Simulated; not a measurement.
# 1T-ZrSe2 bilayer (AB) in a perpendicular field, part 4 of 4

Wanted: the out-of-plane response of the 1T-ZrSe2 bilayer (AB). A positive field points along +c.

Plane-wave DFT, PBE-D3(BJ), built-in PAW (the session's first sound run).

So far, equivalent conductor thickness p/(ε₀AE) (Å): step 9 (response, atoms held, PBE D3(BJ)) 10.7; step 12 (ions relaxed, PBE D3(BJ)) 10.9; step 15 (LDA) 11.2; step 18 (PBE) 10.9.

**20. Same geometry, cutoff 500 eV, functional r2SCAN (run 2)**

Level of this step: plane-wave DFT, r2SCAN, built-in PAW.

The same run in the opposite field.

The input, input.yaml:

```yaml
crystal:
  lattice:
    - [3.748570015, 0.0, 0.0]
    - [-1.8742850075, 3.2463568608, 0.0]
    - [0.0, 0.0, 27.439026628]
  atoms:
    - { symbol: Se, position: [0.6666666667, 0.3333333333, 0.3279999733] }
    - { symbol: Zr, position: [0.0, 0.0, 0.386192841] }
    - { symbol: Se, position: [0.3333333333, 0.6666666667, 0.4442411247] }
    - { symbol: Se, position: [0.0, 0.0, 0.5557588753] }
    - { symbol: Zr, position: [0.3333333333, 0.6666666667, 0.613807159] }
    - { symbol: Se, position: [0.6666666667, 0.3333333333, 0.6720000267] }
kpoints:
  mp_grid: { grid: [6, 6, 1] }
hamiltonian:
  xc: r2scan
scf:
  occupations: { method: fermi_dirac, width: 0.02585 }
  convergence: { dr2_threshold: 1.0e-09 }
efield:
  axis: 3
  dipole_correction: true
  ramp_position: 0.9599
  ramp_width: 0.0802
  amplitude: -0.1
output:
  write_potential: true
  write_density: true
  volumetric_format: npy
```

On the command line:

```console
dft run input.yaml --threads 4 --pin off --max-ram 12288MiB --backend cpu --events-out ev --progress --plain --runs-dir out
```

Numbers of over 12 decimals in the logs are rounded to 6 here.

The program printed:

```text
[...]
Crystal: 6 atoms, lattice volume = 333.911 Å³
Basis set: ecut = 500 eV, 8393 PW (Γ), exchange–correlation on 120×120×864 points (64 copies of the dense FFT grid, shifted against one another)
Bands: 53, of which v1, the nominal top of the filled ones, is band 44 counted from 1 (43 counted from 0)
Symmetry: 6 space group operations
k-points: 7 of 36 (time reversal used)
[...]
k-point 0: bands = [... 40 lower, 0.6844, 0.6844, 0.8253, 0.8253, 2.1161, 2.1161, 2.2164, 2.2164, ... 5 higher]
  k-point 1: bands = [... 40 lower, -0.2399, 0.0199, 0.1685, 0.2796, 2.0407, 2.1882, 2.8664, 2.9800, ... 5 higher]
  k-point 2: bands = [... 40 lower, -0.5740, -0.4239, -0.4233, -0.2533, 1.5204, 1.7680, 3.5066, 3.6190, ... 5 higher]
  k-point 6: bands = [... 40 lower, -1.5664, -1.4405, -1.0939, -1.0641, 2.9768, 3.0742, 3.3836, 3.4750, ... 5 higher]
[key lines of the parts left out:]
SCF converged after 13 iterations
Free energy (F): -30311.866922 eV
Fermi energy:    1.056881 eV
Dipole field:    D = -0.038105 V/Å  (p = -0.070316 e·Å, saw-weighted, corrected)
```

Elapsed: 13 s, on 4 threads of Arm Neoverse V1, shared host; peak memory 1.4 GiB.

The dipole is -0.0703 e·Å.

**21. Response at this level**

This step: plane-wave DFT, r2SCAN, built-in PAW; response to a field along the normal, atoms held.

The induced dipole is that of a conductor 10.45 Å thick.

**22. Same geometry, cutoff 420 eV, functional HSE06**

This step: plane-wave DFT, HSE06, built-in PAW.

The geometry is kept and the functional is HSE06; other changes against the main runs: SCF threshold 1.0e-10 → 1.0e-09 eV, k-mesh 12×12×1 → 6×6×1 and no dispersion term, which doesn't act on the electrons.

Edit input.yaml of step 20 so:

```diff
@@ -15,3 +15,3 @@
 hamiltonian:
-  xc: r2scan
+  xc: hse06
 scf:
@@ -24,3 +24,3 @@
   ramp_width: 0.0802
-  amplitude: -0.1
+  amplitude: 0.1
 output:
```

The program printed:

```text
[...]
Crystal: 6 atoms, lattice volume = 333.911 Å³
Basis set: ecut = 420 eV, 6595 PW (Γ)
Bands: 53, of which v1, the nominal top of the filled ones, is band 44 counted from 1 (43 counted from 0)
Symmetry: 6 space group operations
k-points: 7 of 36 (time reversal used)
[...]
k-point 1: bands = [... 40 lower, -0.5304, -0.2175, -0.0579, 0.0288, 2.2529, 2.4110, 3.1740, 3.2936]
  k-point 2: bands = [... 40 lower, -0.8932, -0.7412, -0.7291, -0.5480, 1.6732, 1.9460, 3.8892, 4.0088]
  k-point 6: bands = [... 40 lower, -1.9587, -1.8251, -1.4903, -1.4663, 3.2882, 3.3901, 3.7319, 3.8329]
  guard bands above this table: 5 of the run's 53 bands. The solve was not asked for them (output.publish_guard_bands: true or output.eigenvalues: true publishes all)
[key lines of the parts left out:]
Free energy (F): -30263.249611 eV
Fermi energy:    1.031528 eV
Dipole field:    D = 0.037897 V/Å  (p = 0.069933 e·Å, saw-weighted, corrected)
```

Elapsed: 85 s, on 4 threads; peak memory 4.9 GiB; 5.4 min of CPU time.

The dipole is 0.0699 e·Å.

**23. Same geometry, cutoff 420 eV, functional HSE06 (run 2)**

The same run in the opposite field.

Edit input.yaml of step 22 so:

```diff
@@ -24,3 +24,3 @@
   ramp_width: 0.0802
-  amplitude: 0.1
+  amplitude: -0.1
 output:
```

The program printed:

```text
[...]
Crystal: 6 atoms, lattice volume = 333.911 Å³
Basis set: ecut = 420 eV, 6595 PW (Γ)
Bands: 53, of which v1, the nominal top of the filled ones, is band 44 counted from 1 (43 counted from 0)
Symmetry: 6 space group operations
k-points: 7 of 36 (time reversal used)
[...]
--- Band table (eV; the first three rows and the last of 7) ---
  k-point 0: bands = [... 40 lower, 0.4892, 0.4892, 0.6392, 0.6392, 2.3708, 2.3708, 2.4767, 2.4767]
  k-point 1: bands = [... 40 lower, -0.5304, -0.2175, -0.0579, 0.0288, 2.2529, 2.4110, 3.1740, 3.2936]
  k-point 2: bands = [... 40 lower, -0.8932, -0.7412, -0.7291, -0.5480, 1.6732, 1.9460, 3.8892, 4.0088]
  k-point 6: bands = [... 40 lower, -1.9587, -1.8251, -1.4903, -1.4663, 3.2882, 3.3901, 3.7319, 3.8329]
[...]
[key lines of the parts left out:]
Free energy (F): -30263.249611 eV
Fermi energy:    1.031529 eV
Dipole field:    D = -0.037898 V/Å  (p = -0.069933 e·Å, saw-weighted, corrected)
```

The job ended after 85 s (4 threads; peak memory 4.9 GiB; 5.4 min of CPU time).

The dipole is -0.0699 e·Å.

**24. Comparing the runs**

Times are for 4 threads of Arm Neoverse V1, shared host. Results by setting:

```tsv
no.	functional	field	dipole along the normal (e·Å)	time	memory (GiB)
1	lda	0.1 V/Å	0.07500	5 s	0.73
2	lda	-0.1 V/Å	-0.07500	5 s	0.73
3	pbe	0.1 V/Å	0.07311	5.4 s	0.75
4	pbe	-0.1 V/Å	-0.07311	5.4 s	0.75
5	r2scan	0.1 V/Å	0.07030	12 s	1.4
6	r2scan	-0.1 V/Å	-0.07032	13 s	1.4
7	hse06	0.1 V/Å	0.06993	85 s	4.9
8	hse06	-0.1 V/Å	-0.06993	85 s	4.9
```

**25. Response at this level**

This step: plane-wave DFT, HSE06, built-in PAW; response to a field along the normal, atoms held.

The induced dipole is that of a conductor 10.40 Å thick.

**26. A changed input: basis.ecutrho_ratio = 6**

This step: plane-wave DFT, PBE-D3(BJ), built-in PAW.

A run with a changed input: it repeats the earlier run at 0.1 V/Å with basis.ecutrho_ratio to 6.

input.yaml, the sections that differ from step 23:

```yaml
kpoints:
  mp_grid: { grid: [12, 12, 1] }
  band_path:
    path: [[0, 0, 0], [0.5, 0, 0], [0.33333333, 0.33333333, 0], [0, 0, 0]]
    npoints: 16
hamiltonian:
  xc: pbe
  dispersion: d3bj
scf:
  occupations: { method: fermi_dirac, width: 0.02585 }
  convergence: { dr2_threshold: 1.0e-10 }
efield:
  axis: 3
  dipole_correction: true
  ramp_position: 0.9599
  ramp_width: 0.0802
  amplitude: 0.1
basis:
  ecutrho_ratio: 6
# crystal, output: as in step 23
```

The program printed:

```text
[...]
Crystal: 6 atoms, lattice volume = 333.911 Å³
Basis set: ecut = 420 eV, 6595 PW (Γ)
Bands: 53, of which v1, the nominal top of the filled ones, is band 44 counted from 1 (43 counted from 0)
Symmetry: 6 space group operations
k-points: 19 of 144 (time reversal used)
[...]
SCF iter   1: F=—  HF=-30254.952912 eV  |F-HF|=—  |Δ(HF+E_count)|=         —  Δρ=2.58e-2  dr2=3.35e0  ethr=3.10e-3  p=0.079 e·Å  D=4.26e-2 V/Å  ΔV_dip=-1.17 eV  dr2_dipole=6.49e-4  V_vac-E_F(+/−)=7.23/5.94 eV  ⟨swp⟩=7.8  Hψ=3741  notcnv=0
[...]
SCF iter  15: F=-30254.032662 eV  HF=-30254.032662 eV  |F-HF|=4.00e-11  |Δ(HF+E_count)|=  1.78e-10  Δρ=8.14e-8  dr2=7.31e-11  ethr=1.00e-12  p=0.072 e·Å  D=3.90e-2 V/Å  ΔV_dip=-1.07 eV  dr2_dipole=2.54e-11  V_vac-E_F(+/−)=6.04/4.66 eV  ⟨swp⟩=10.5  Hψ=3554  notcnv=0
SCF 1 converged in 15 iterations: F = -30254.032662 eV  dr2 = 7.31e-11
[...]
SCF converged after 15 iterations
Free energy (F): -30254.032662 eV
[...]
Internal energy: -30254.032413 eV  (E = F + TS)
E sigma→0 (E₀):  -30254.032538 eV
Entropy (-TS):   -0.000249 eV (-0.041 meV/atom)
Fermi energy:    1.200087 eV
Dipole field:    D = 0.039006 V/Å  (p = 0.071979 e·Å, saw-weighted, corrected)
Work function:   not extracted (applied field tilts the vacuum); planar V_es + V_field profile in the machine report
[...]
--- Band table (eV; the first three rows and the last of 19) ---
  k-point 0: bands = [... 40 lower, 0.9859, 0.9859, 1.1147, 1.1147, 2.1267, 2.1267, 2.2106, 2.2106, ... 5 higher]
  k-point 1: bands = [... 40 lower, 0.5023, 0.5646, 0.7213, 0.8512, 2.1867, 2.2829, 2.4097, 2.5019, ... 5 higher]
  k-point 2: bands = [... 40 lower, 0.0545, 0.3039, 0.4382, 0.5621, 2.0281, 2.1650, 2.8748, 2.9763, ... 5 higher]
  k-point 18: bands = [... 40 lower, -1.1984, -1.0913, -0.7601, -0.7375, 2.9346, 3.0159, 3.3392, 3.4357, ... 5 higher]
```

It took 25 s on 4 threads; peak memory 1 GiB.

This step gave:

- energy at zero smearing: -30254.0325 eV
- dipole along the normal: 0.07198 e·Å
- gap along the path: 0.1867 eV
- smallest direct gap along the path: 1.012 eV
- gap, the smaller of path and mesh: 0.1867 eV

Electronic bands along the path, in eV, zero at the Fermi level of the run, which the smearing sets inside the gap:

```tsv
point	band 41	band 42	band 43	band 44	band 45	band 46	band 47	band 48
Γ	-0.21	-0.21	-0.09	-0.09	0.93	0.93	1.01	1.01
halfway	-1.19	-1.10	-1.05	-0.93	0.55	0.75	2.04	2.15
M	-1.81	-1.62	-1.30	-1.12	0.10	0.36	2.49	2.57
halfway	-2.24	-2.18	-1.97	-1.58	0.93	1.16	2.42	2.53
K	-2.40	-2.29	-1.96	-1.94	1.73	1.82	2.14	2.24
halfway	-2.01	-1.82	-1.08	-0.96	1.18	1.26	1.49	1.77
Γ	-0.21	-0.21	-0.09	-0.09	0.93	0.93	1.01	1.01
```

```tsv
quantity	this run	earlier run	difference
dipole along the normal (e·Å)	0.07198	0.07198	-1.2e-6
gap along the path (eV)	0.1867	0.1867	2.0e-6
smallest direct gap along the path (eV)	1.012	1.012	3.0e-6
```

Nothing in the table moves by 0.01 in its unit (for the dipole 0.5 % and 5e-5 e·Å).

**27. What came out**

```json
{
 "gap without field": "0.209 eV",
 "ionisation energy, upper face": "5.49 eV",
 "electron affinity, upper face": "5.28 eV",
 "equivalent conductor thickness, atoms held": "10.7 Å",
 "equivalent conductor thickness, atoms relaxed": "10.9 Å",
 "equivalent conductor thickness, LDA": "11.2 Å",
 "equivalent conductor thickness, PBE": "10.9 Å",
 "equivalent conductor thickness, r2SCAN": "10.5 Å",
 "equivalent conductor thickness, HSE06": "10.4 Å"
}
```

In words: The induced dipole equals that of a perfect conductor 10.70 Å thick, while the outer atoms lie 9.44 Å apart; an out-of-plane ε follows only once a thickness t is chosen, by 1 − 1/ε = 10.70 Å / t. The gap goes from 0.21 eV to 0.08 eV at 0.35 V/Å. Letting the atoms follow the field adds 0.18 Å to the equivalent conductor thickness: the ionic part of the response. Across the functionals the thickness runs from 10.40 to 11.15 Å; those runs use a coarser k-mesh, so they are to be compared with each other. With the field reversed the gap is 0.14 eV at -0.2 V/Å. Semilocal functionals give gaps that are too small, and excitons are not included. Spin-orbit coupling is left out.

[Logs are printed without paths, hosts, clocks, repeated set-up lines and the standing remarks that a program may print on its own settings, such as how far it seeks lower states.]

[Hosts, paths, dates, database ids (printed as entryN), source tags and the programs' standing remarks are cut or masked in the printed files.]

[Maps of the electrostatic potential energy from the program leave out the sawtooth potential of an applied field or a dipole correction, so their vacuum need not be flat; planar profiles and work functions include it.]
